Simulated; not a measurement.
## KSrCl3 (model cell, started as cubic perovskite with Sr in the octahedra): phonon inputs changed

Which inputs matter for the phonons of KSrCl3 (model cell, started as cubic perovskite with Sr in the octahedra), and which break the run?

Calculated with an electronic-structure code; DFT PBEsol, scalar-relativistic, plane waves, PAW; PAW set soft_1.

The structure was built from a prototype and need not be the compound's stable phase.

## (1) The structure

Symmetry: Pm-3m, No. 221, cubic system. Conventional cell: a = 5.585 Å, b = 5.585 Å, c = 5.585 Å, α = 90.00°, β = 90.00°, γ = 90.00°. Nearest to K lie 12 Cl at 3.95 Å. Nearest to Sr lie 6 Cl at 2.79 Å. Cl has 2 Sr at 2.79 Å and 4 K at 3.95 Å nearest. Farther neighbours and most contacts between anions are not listed.

As a file:

```cif
data_structure
_symmetry_space_group_name_H-M 'Pm-3m'
_symmetry_Int_Tables_number 221
_cell_length_a 5.5845
_cell_length_b 5.5845
_cell_length_c 5.5845
_cell_angle_alpha 90.000
_cell_angle_beta 90.000
_cell_angle_gamma 90.000
_cell_volume 174.17
loop_
_atom_site_label
_atom_site_type_symbol
_atom_site_symmetry_multiplicity
_atom_site_Wyckoff_symbol
_atom_site_fract_x
_atom_site_fract_y
_atom_site_fract_z
_atom_site_occupancy
K1 K 1 a 0.00000 0.00000 0.00000 1
Sr1 Sr 1 b 0.50000 0.50000 0.50000 1
Cl1 Cl 3 c 0.50000 0.50000 0.00000 1
```

## (2) Modes at Γ

The cell comes from relaxations at this level that are not shown. The zone centre comes first: it holds the modes that light can see, as far as symmetry allows. The response to a homogeneous field gives the Born charges and the dielectric tensor.

The input, input.yaml:

```yaml
crystal:
  lattice:
    - [5.5845481721, 0.0, 0.0]
    - [0.0, 5.5845481721, 0.0]
    - [0.0, 0.0, 5.5845481721]
  atoms:
    - { symbol: K, position: [0.0, 0.0, 0.0] }
    - { symbol: Sr, position: [0.5, 0.5, 0.5] }
    - { symbol: Cl, position: [0.5, 0.5, 0.0] }
    - { symbol: Cl, position: [0.5, 0.0, 0.5] }
    - { symbol: Cl, position: [0.0, 0.5, 0.5] }
kpoints:
  mp_grid: { grid: [4, 4, 4] }
hamiltonian:
  xc: pbesol
  pseudopotentials: { kind: paw, paw: { folder: soft_1 }, xc_functional: pbe }
scf:
  occupations: { method: fixed }
output:
  eigenvalues: true
phonons:
  method: dfpt
  dielectric: true
  rigid_motions: translations
```

Started as:

```console
$ dft run input.yaml --threads 4 --pin off --max-ram 16384MiB --backend cpu --events-out ev --progress --plain --runs-dir out
```

Numbers of over 12 decimals in the logs are rounded to 6 here.

The program printed:

```text
Engine: dft, aarch64-unknown-linux-gnu
Pseudopotentials: kind: paw
Pseudopotential: K, paw, valence charge 9, recommended cutoff 420 eV (normal), soft_1/K.paw
Pseudopotential: Sr, paw, valence charge 10, recommended cutoff 420 eV (normal), soft_1/Sr.paw
Pseudopotential: Cl, paw, valence charge 7, recommended cutoff 420 eV (normal), soft_1/Cl.paw
Functional definition: PBEsol
  exchange = pbesol_x
  correlation = pbesol_c
Crystal: 5 atoms, lattice volume = 174.166 Å³
Basis set: ecut = 420 eV, 3407 PW (Γ), exchange–correlation on 80×80×80 points (8 copies of the dense FFT grid, shifted against one another)
Bands: 25, of which v1, the nominal top of the filled ones, is band 20 counted from 1 (19 counted from 0)
Symmetry: 48 space group operations
k-points: 30 of 64 (irreducible under 2 space group operations, time reversal used)
Non-local potential: K, projectors of the file, l = 0: 3, l = 1: 2, l = 2: 2
Non-local potential: Sr, projectors of the file, l = 0: 3, l = 1: 2, l = 2: 2
Non-local potential: Cl, projectors of the file, l = 0: 2, l = 1: 2, l = 2: 1
PAW form: soft (Blöchl's): semilocal exchange-correlation on the pseudo side does not see the compensation charge
PAW frozen core: K, regenerated for the run's functional, and the local potential with it (the file was generated under x = pbe(κ = 0.804, μ = 0.219515), c = pbe(β = 0.066725))
PAW frozen core: Sr, regenerated for the run's functional, and the local potential with it (the file was generated under x = pbe(κ = 0.804, μ = 0.219515), c = pbe(β = 0.066725))
PAW frozen core: Cl, regenerated for the run's functional, and the local potential with it (the file was generated under x = pbe(κ = 0.804, μ = 0.219515), c = pbe(β = 0.066725))
PAW one-centre angular grid: K, 110 points (default); XC on 64 Gauss nodes
PAW one-centre angular grid: Sr, 110 points (default); XC on 64 Gauss nodes
PAW one-centre angular grid: Cl, 110 points (default); XC on 64 Gauss nodes
Initial density: superposition of atomic densities (chi_scale 0.1, normalization cell, long waves kept (reshape's long-wave potential 0.01 eV rms))
Initial wavefunctions: pseudopotential atomic-orbital guess
Functional: x = pbesol(κ = 0.804, μ = 0.123457), c = pbesol(β = 0.046)
SCF iter   1: F=—  HF=-8203.793619 eV  |F-HF|=—  |Δ(HF+E_count)|=         —  Δρ=4.09e-2  dr2=5.36e0  ethr=3.10e-3  ⟨swp⟩=7.5  Hψ=4189  notcnv=0  defer=72
preconditioner: auto → Resta (q_TF=auto, 2.135 Å⁻¹)  ε∞=2.8  [insulator: Δε(μ)=3.355 eV  Ē_g=11.464 eV  n_scr=26 (ndim 8)  ℏωp=15.4 eV  f_vac=0.002  ε∞_Penn≈2.8]
SCF iter   2: F=—  HF=-8201.879686 eV  |F-HF|=—  |Δ(HF+E_count)|=    1.91e0  Δρ=1.37e-2  dr2=7.73e-1  ethr=3.10e-3  ⟨swp⟩=4.6  Hψ=2159  notcnv=0  defer=71
SCF iter   3: F=—  HF=-8201.580873 eV  |F-HF|=—  |Δ(HF+E_count)|=   2.99e-1  Δρ=5.26e-3  dr2=8.12e-2  ethr=1.93e-3  ⟨swp⟩=4.0  Hψ=1676  notcnv=0  defer=77
SCF iter   4: F=—  HF=-8201.579653 eV  |F-HF|=—  |Δ(HF+E_count)|=   1.22e-3  Δρ=1.27e-3  dr2=4.54e-3  ethr=2.03e-4  ⟨swp⟩=4.8  Hψ=1763  notcnv=0  defer=80
SCF iter   5: F=—  HF=-8201.582642 eV  |F-HF|=—  |Δ(HF+E_count)|=   2.99e-3  Δρ=3.28e-4  dr2=2.47e-4  ethr=1.13e-5  ⟨swp⟩=3.9  Hψ=1443  notcnv=0  defer=81
SCF iter   6: F=—  HF=-8201.583200 eV  |F-HF|=—  |Δ(HF+E_count)|=   5.57e-4  Δρ=5.85e-5  dr2=1.10e-5  ethr=6.18e-7  ⟨swp⟩=2.5  Hψ=1243  notcnv=0  defer=81
SCF iter   7: F=—  HF=-8201.583226 eV  |F-HF|=—  |Δ(HF+E_count)|=   2.60e-5  Δρ=1.65e-5  dr2=1.43e-6  ethr=2.75e-8  ⟨swp⟩=2.0  Hψ=1151  notcnv=0  defer=77
SCF iter   8: F=—  HF=-8201.583228 eV  |F-HF|=—  |Δ(HF+E_count)|=   2.25e-6  Δρ=3.21e-6  dr2=2.14e-8  ethr=3.57e-9  ⟨swp⟩=2.0  Hψ=1169  notcnv=0  defer=70
SCF iter   9: F=—  HF=-8201.583228 eV  |F-HF|=—  |Δ(HF+E_count)|=   3.98e-8  Δρ=6.36e-7  dr2=4.07e-10  ethr=5.35e-11  ⟨swp⟩=2.1  Hψ=1295  notcnv=0  defer=70
SCF iter  10: F=-8201.583228 eV  HF=-8201.583228 eV  |F-HF|=1.09e-11  |Δ(HF+E_count)|=  9.82e-10  Δρ=1.04e-7  dr2=1.23e-11  ethr=1.00e-12  ⟨swp⟩=20.9  Hψ=7154  notcnv=0
SCF 1 converged in 10 iterations: F = -8201.583228 eV  dr2 = 1.23e-11
  greatest PAW one-centre occupation: 0.987 electrons in one spin orbital (limit 2), on the Sr atom at site 1 (counted from 0), in its partial waves of l = 0
DFPT response loops at Γ: preconditioner auto → none (the input reference at scf.mixing.eps_inf says where Resta's filter doesn't serve); β = 0.50; Broyden in place of MSR1
── the response to a field inside a basis, on 4×4×4 k-points: an SCF that follows is theirs, and a resumed run solves both again ──
Bands: 21, of which v1, the nominal top of the filled ones, is band 20 counted from 1 (19 counted from 0)
k-points: 4 of 64
Initial density: handed on by an earlier stage of this run
Initial wavefunctions: pseudopotential atomic-orbital guess (no wavefunctions were taken with the density)
Eigensolver: Dense (4 Hₖ)
SCF iter   1: F=—  HF=-8201.575177 eV  |F-HF|=—  |Δ(HF+E_count)|=         —  Δρ=8.73e-5  dr2=2.50e-6  ethr=1.00e-1
preconditioner: auto → Resta (q_TF=auto, 2.135 Å⁻¹)  ε∞=2.7  [insulator: Δε(μ)=4.962 eV  Ē_g=12.764 eV  n_scr=26 (ndim 8)  ℏωp=16.9 eV  f_vac=0.128  ε∞_Penn≈2.7]
SCF iter   2: F=—  HF=-8201.575180 eV  |F-HF|=—  |Δ(HF+E_count)|=   2.71e-6  Δρ=4.56e-5  dr2=7.22e-7  ethr=6.25e-9
SCF iter   3: F=-8201.575181 eV  HF=-8201.575181 eV  |F-HF|=1.13e-9  |Δ(HF+E_count)|=   1.13e-6  Δρ=1.41e-6  dr2=2.67e-9  ethr=1.81e-9
SCF 1 converged in 3 iterations: F = -8201.575181 eV  dr2 = 2.67e-9
DFPT response loops at Γ: mixed as the last ones told, above
SCF converged after 10 iterations
Free energy (F): -8201.583228 eV
Harris-Foulkes:  -8201.583228 eV  (|F-HF|=1.09e-11)
Internal energy: -8201.583228 eV  (E = F + TS)
E sigma→0 (E₀):  -8201.583228 eV
Fermi energy:    0.787138 eV
--- Per-component energies (eV) ---
  E_band       = -334.480850
  E_kinetic    = 946.454244
  E_local      = -2315.873787  (includes V_loc(G=0)·N_el)
  E_nonlocal   = 342.979580
  E_hartree    = 721.834028
  E_xc         = -627.667850
  E_vxc        = -668.830872  (∫ρ·V_xc dr)
  E_paw        = -5327.253200  (= ΣΔE_a)
  E_vpaw       = -82.878418  (= ΣTr[D̂ρ^β])
  E_aug_tail   = 0.000304  (compensation charges beyond the density's cutoff)
  E_ewald      = -1942.534077
  E_core_change = 0.477530  (= ΣΔE_core)
  E_smearing   = -0.000000  (= −TS)
  E_closure    = 0.000000  (closes the sum)
  Σ components = -8201.583228   (vs F -8201.583228, Δ=0.00e0)
--- Band table (eV; the first three rows and the last of 30) ---
  k-point 0: bands = [... 16 lower, 0.3464, 0.5739, 0.5739, 0.5739, 5.2478, 6.7541, 6.7541, 6.7541, ... 1 higher]
  k-point 1: bands = [... 16 lower, 0.2406, 0.2926, 0.5271, 0.5271, 5.8088, 6.8608, 7.2702, 7.2702, ... 1 higher]
  k-point 2: bands = [... 16 lower, 0.0628, 0.2406, 0.5032, 0.5032, 6.9004, 6.9875, 7.1338, 7.9916, ... 1 higher]
  k-point 29: bands = [... 16 lower, -0.5877, 0.7871, 0.7871, 0.7871, 6.8588, 8.0472, 8.0472, 8.0472, ... 1 higher]
--- Phonons (Γ-DFPT): 4 representative perturbations + reference, on 30 of 64 k-points (Σ response iterations 12) ---
  k mesh reduced under 2 symmetry operations, with k and −k counted as one. Each operation leaves every solved perturbation unchanged. A smaller set is not considered because the run solves the response to a homogeneous field
  ASR residual: 6.362e-4 → 0.000e0 eV/Å²; symmetrization residual: 4.677e-6 eV/Å²
  ASR residual per site (eV/Å²): 3.22e-5 6.36e-4 9.31e-5 9.31e-5 9.31e-5
  Γ frequencies (cm⁻¹): -65.77 -65.77 -65.77 -33.53 -33.53 -33.53 0.00 0.00 0.00 76.00 76.00 76.00 250.15 250.15 250.15
  ε∞ (high-frequency dielectric tensor):
        2.457674    -0.000000     0.000000
       -0.000000     2.457674     0.000000
        0.000000     0.000000     2.457674
  softest optical mode at Γ: -65.77 cm⁻¹; the repairs (sum rule, projections) moved no ω² at Γ by more than (1.59 cm⁻¹)²
  Born effective charges Z* (e; rows j = field, columns β = displacement):
    site 0:
         1.27093    0.00000    0.00000
         0.00000    1.27093    0.00000
         0.00000    0.00000    1.27093
    site 1:
         2.38209    0.00000    0.00000
         0.00000    2.38209    0.00000
         0.00000    0.00000    2.38209
    site 2:
        -0.86625    0.00000   -0.00000
        -0.00000   -0.86625    0.00000
        -0.00000    0.00000   -1.92051
    site 3:
        -0.86625    0.00000    0.00000
         0.00000   -1.92051    0.00000
         0.00000    0.00000   -0.86625
    site 4:
        -1.92051   -0.00000   -0.00000
         0.00000   -0.86625    0.00000
         0.00000    0.00000   -0.86625
  Z* charge neutrality: 1.550e-2 e pre-enforcement
  solved inside a basis spanned on kpoints, on 4×4×4 k-points, its susceptibility summed on 8×8×8: ε∞ is read to err by 6.0e-3, Z* by 1.8e-2 e (field_mesh: kpoints solves on kpoints); Z* is corrected for what the basis lacks
  optical modes at Γ without the LO–TO term, one row a degenerate level:
      ω (cm⁻¹)  modes    IR ((D/Å)²/amu)
        -65.77      3             6.0053
        -33.53      3             0.0000
         76.00      3             0.8898
        250.15      3            10.5778
  optical modes at Γ + LO–TO along q̂ = [1.0000, 0.0000, 0.0000]:
      ω (cm⁻¹)  modes    IR ((D/Å)²/amu)
        -65.77      2             4.0035
        -33.53      3             0.0000
         41.36      1             0.5456
         76.00      2             0.5932
         92.10      1             0.7472
        250.15      2             7.0519
        287.84      1             4.5315
  optical modes at Γ + LO–TO along q̂ = [0.0000, 1.0000, 0.0000]:
      ω (cm⁻¹)  modes    IR ((D/Å)²/amu)
        -65.77      2             4.0035
        -33.53      3             0.0000
         41.36      1             0.5456
         76.00      2             0.5932
         92.10      1             0.7472
        250.15      2             7.0519
        287.84      1             4.5315
  optical modes at Γ + LO–TO along q̂ = [0.0000, 0.0000, 1.0000]:
      ω (cm⁻¹)  modes    IR ((D/Å)²/amu)
        -65.77      2             4.0035
        -33.53      3             0.0000
         41.36      1             0.5456
         76.00      2             0.5932
         92.10      1             0.7472
        250.15      2             7.0519
        287.84      1             4.5315
```

Wall time 31 s (4 threads of Arm Neoverse V1, shared host); peak memory 0.89 GiB.

The column dr2 measures how far the density is from self-consistency, as an energy; F and HF (Harris–Foulkes) agree once it is small.

Numbers from this step:

```
gap on the k-mesh                                       : 4.461 eV
volume per atom                                         : 34.83 Å³
sum-rule residual before enforcement                    : 6.36e-4 eV/Å²
miss of the charge sum rule                             : 0.01550 e
estimated error of the dielectric tensor                : 0.005998
estimated error of the Born charges                     : 0.01769 e
point group                                             : m-3m
highest optical mode at the zone centre (no LO-TO term) : 250.2 cm⁻¹
lowest optical zone-centre mode                         : -65.77 cm⁻¹
mean high-frequency dielectric constant                 : 2.458
largest Born charge (third of the trace)                : 2.382 e
top of the zone-centre spectrum with the field          : 287.8 cm⁻¹
```

Without the LO-TO term. Patterns of degenerate modes are one choice out of their space. Modes at Γ, with each element's share of the kinetic energy (negative means imaginary):

| mode | frequency (cm⁻¹) | symmetry | K % | Sr % | Cl % |
| --- | --- | --- | --- | --- | --- |
| 1 | -65.8 | T1u | 68 | 0 | 32 |
| 2 | -65.8 | T1u | 68 | 0 | 32 |
| 3 | -65.8 | T1u | 68 | 0 | 32 |
| 4 | -33.5 | T2u | 0 | 0 | 100 |
| 5 | -33.5 | T2u | 0 | 0 | 100 |
| 6 | -33.5 | T2u | 0 | 0 | 100 |
| 7 | 0.0 | acoustic | 17 | 38 | 46 |
| 8 | 0.0 | acoustic | 17 | 38 | 46 |
| 9 | 0.0 | acoustic | 17 | 38 | 46 |
| 10 | 76.0 | T1u | 15 | 39 | 45 |
| 11 | 76.0 | T1u | 15 | 39 | 45 |
| 12 | 76.0 | T1u | 15 | 39 | 45 |
| 13 | 250.2 | T1u | 0 | 23 | 77 |
| 14 | 250.2 | T1u | 0 | 23 | 77 |
| 15 | 250.2 | T1u | 0 | 23 | 77 |

Displacements in mode 1 (-65.8 cm⁻¹), the largest set to 1:
```
K1   0.23  1.00 -0.21
Sr2  0.00 -0.01  0.00
Cl3 -0.12 -0.51  0.01
Cl4 -0.12 -0.06  0.11
Cl5 -0.01 -0.51  0.11
```

Displacements in mode 10 (76.0 cm⁻¹), the largest set to 1:
```
K1   0.25  0.42 -0.86
Sr2 -0.27 -0.45  0.93
Cl3  0.29  0.48  0.66
Cl4  0.29 -0.32 -1.00
Cl5 -0.19  0.48 -1.00
```

Before it was imposed, the acoustic sum rule was missed by 6.4e-4 eV/Å² and the charge sum rule by 0.016 e. Small misses are needed for a sound result but don't prove that mesh and cutoff are converged. The lowest optical mode is imaginary, 65.8i cm⁻¹, so the energy falls along it.

## (3) The dispersion

Stability and thermal properties need the whole zone. Linear response on a 2×2×2 q mesh gives force constants as far as a supercell of that size would, and the tensors from the zone-centre run are typed in so that the long-range dipole term is interpolated apart.

input.yaml, the sections that differ from step 2:

```yaml
phonons:
  method: dfpt
  qmesh: [2, 2, 2]
  temperatures: { t_max: 1000, t_step: 50 }
  qpath:
    path:
      - [[0.0, 0.0, 0.0], [0.0, 0.5, 0.0], [0.5, 0.5, 0.0], [0.0, 0.0, 0.0], [0.5, 0.5, 0.5], [0.0, 0.5, 0.0]]
      - [[0.5, 0.5, 0.5], [0.5, 0.5, 0.0]]
    npoints: 10
  non_analytic_term:
    high_frequency_dielectric_tensor: [[2.4577, 0.0, 0.0], [0.0, 2.4577, 0.0], [0.0, 0.0, 2.4577]]
    born_effective_charges:
      - { species: K, tensor: [[1.2709, 0.0, 0.0], [0.0, 1.2709, 0.0], [0.0, 0.0, 1.2709]] }
      - { species: Sr, tensor: [[2.3821, 0.0, 0.0], [0.0, 2.3821, 0.0], [0.0, 0.0, 2.3821]] }
      - { species: Cl, tensor: [[-0.8663, 0.0, 0.0], [0.0, -0.8663, 0.0], [0.0, 0.0, -1.9205]] }
      - { species: Cl, tensor: [[-0.8663, 0.0, 0.0], [0.0, -1.9205, 0.0], [0.0, 0.0, -0.8663]] }
      - { species: Cl, tensor: [[-1.9205, 0.0, 0.0], [0.0, -0.8663, 0.0], [0.0, 0.0, -0.8663]] }
    source: "zone-centre run at this cell"
# crystal, kpoints, hamiltonian, scf, output: as in step 2
```

The program printed:

```text
[...]
Crystal: 5 atoms, lattice volume = 174.166 Å³
Basis set: ecut = 420 eV, 3407 PW (Γ), exchange–correlation on 80×80×80 points (8 copies of the dense FFT grid, shifted against one another)
Bands: 25, of which v1, the nominal top of the filled ones, is band 20 counted from 1 (19 counted from 0)
Symmetry: 48 space group operations
k-points: 10 of 64
[...]
SCF iter   1: F=—  HF=-8203.793689 eV  |F-HF|=—  |Δ(HF+E_count)|=         —  Δρ=4.10e-2  dr2=5.37e0  ethr=3.10e-3  ⟨swp⟩=7.4  Hψ=1366  notcnv=0  defer=24
[...]
SCF iter  11: F=-8201.583228 eV  HF=-8201.583228 eV  |F-HF|=0.00e0  |Δ(HF+E_count)|=  1.64e-11  Δρ=2.86e-8  dr2=1.38e-12  ethr=1.00e-12  ⟨swp⟩=18.7  Hψ=2222  notcnv=0
SCF 1 converged in 11 iterations: F = -8201.583228 eV  dr2 = 1.38e-12
[...]
NSCF: frozen V_eff on 10 k-points
[...]
DFPT response loops at q = (0, 0, 0) (fractional): preconditioner auto → none (the input reference at scf.mixing.eps_inf says where Resta's filter doesn't serve); β = 0.50; Broyden in place of MSR1
[...]
SCF converged after 11 iterations
Free energy (F): -8201.583228 eV
[...]
Internal energy: -8201.583228 eV  (E = F + TS)
E sigma→0 (E₀):  -8201.583228 eV
Fermi energy:    0.787137 eV
[...]
--- Band table (eV; the first three rows and the last of 10) ---
  k-point 0: bands = [... 16 lower, 0.3464, 0.5739, 0.5739, 0.5739, 5.2478, 6.7541, 6.7541, 6.7541, ... 1 higher]
  k-point 1: bands = [... 16 lower, 0.2406, 0.2926, 0.5271, 0.5271, 5.8089, 6.8608, 7.2702, 7.2702, ... 1 higher]
  k-point 2: bands = [... 16 lower, 0.0628, 0.2406, 0.5032, 0.5032, 6.9004, 6.9875, 7.1338, 7.9916, ... 1 higher]
  k-point 9: bands = [... 16 lower, -0.5877, 0.7871, 0.7871, 0.7871, 6.8588, 8.0472, 8.0472, 8.0472, ... 1 higher]
--- Phonons (Γ-DFPT): 4 representative perturbations + reference (Σ response iterations 12) ---
  ASR residual: 1.259e-4 → 0.000e0 eV/Å²; symmetrization residual: 5.217e-6 eV/Å²
  ASR residual per site (eV/Å²): 2.34e-5 1.26e-4 2.29e-5 2.29e-5 2.29e-5
[...]
--- Phonons (arbitrary-q DFPT): 4 irreducible q on the 2×2×2 mesh ---
  q = [0.0000, 0.0000, 0.0000] (star 1, of the zone-centre solve; hermiticity 1.66e-6, symmetrization 4.99e-13): -65.77 -65.77 -65.77 -33.53 -33.53 -33.53 -0.00 -0.00 -0.00 76.00 76.00 76.00 250.15 250.15 250.15
  q = [0.0000, 0.0000, -0.5000] (star 3, 9 solved perturbations in 216 linear systems a pass and spin channel, the states on 27 of 64 k-point pairs; hermiticity 9.23e-7, symmetrization 2.88e-13): -58.99 -58.99 -31.99 -31.99 -21.46 47.23 47.23 56.59 61.09 61.09 67.34 165.97 249.88 249.88 259.38
[...]
sum rule: each row above includes the acoustic sum rule's correction from the zone centre's row sums; it moved no ω² by more than (0.63 cm⁻¹)²
  mesh force constants: q→R imaginary residual 4.26e-18; ASR residual 1.259e-4 → 0.000e0 eV/Å²; symmetrization residual 4.441e-15 eV/Å²
  interpolated dispersion: 63 rows × 15 modes
  density of states and harmonic sums: on the 12×12×12 q-mesh, interpolated from the force constants of a 2×2×2 supercell (with the dipole–dipole term of supplied tensors)
  largest difference from the sums on the solved wave vectors: F 5.40e-2 eV, S 6.03e-5 and C_V 1.95e-5 eV/K
  zero-point energy: 0.082370 eV/cell   skipped modes (ω ≤ 0): 447, of them read as no rigid motion or as one in doubt: 444 (5.322e0 modes/cell left out, lowest -67.19 cm⁻¹)   left out of the sums: 3.55e-1 of the cell's modes: C_V's classical limit lies that fraction below 3 k_B per atom; for a crystal, a wire or a layer, F and S can be off by more, and a phonons.interpolated_qmesh denser along its periods is the remedy for the sampling
```

Run time: 76 s. Hardware: 4 threads; peak memory 0.76 GiB; 4.8 min of CPU time.

This step gave:

```
sum-rule residual before enforcement                    : 1.26e-4 eV/Å²
lowest frequency on the path                            : -67.20 cm⁻¹
highest frequency on the path or at a solved wavevector : 287.8 cm⁻¹
lowest mode on the q mesh (acoustic modes at Γ apart)   : -66.73 cm⁻¹
```

Frequencies (cm⁻¹) solved at each irreducible wavevector; negative means imaginary. Frequencies by wavevector, by row:

| q in reciprocal lattice units | star | mode 1 | mode 2 | mode 3 | mode 4 | mode 13 | mode 14 | mode 15 |
| --- | --- | --- | --- | --- | --- | --- | --- | --- |
| 0 0 0 | 1 | -65.8 | -65.8 | -65.8 | -33.5 | 250.2 | 250.2 | 250.2 |
| 0 0 -0.5 | 3 | -59 | -59 | -32 | -32 | 249.9 | 249.9 | 259.4 |
| 0 -0.5 -0.5 | 3 | -66.4 | -64.5 | -64.5 | -42.7 | 229.5 | 249.6 | 266 |
| -0.5 -0.5 -0.5 | 1 | -66.7 | -66.7 | -66.7 | -62.7 | 229.2 | 229.2 | 271.8 |

Symmetry leaves 4 wavevectors to solve. The lowest mode among them, the acoustic zeros apart, lies at q = (-0.5, -0.5, -0.5) and is imaginary, 66.7i cm⁻¹, so the energy falls along it.

(Part 1 of 2 ends here.)

[Logs are printed without paths, hosts, clocks, repeated set-up lines and the standing remarks that a program may print on its own settings, such as how far it seeks lower states.]

[Hosts, paths, dates, database ids (printed as entryN), source tags and the programs' standing remarks are cut or masked in the printed files.]
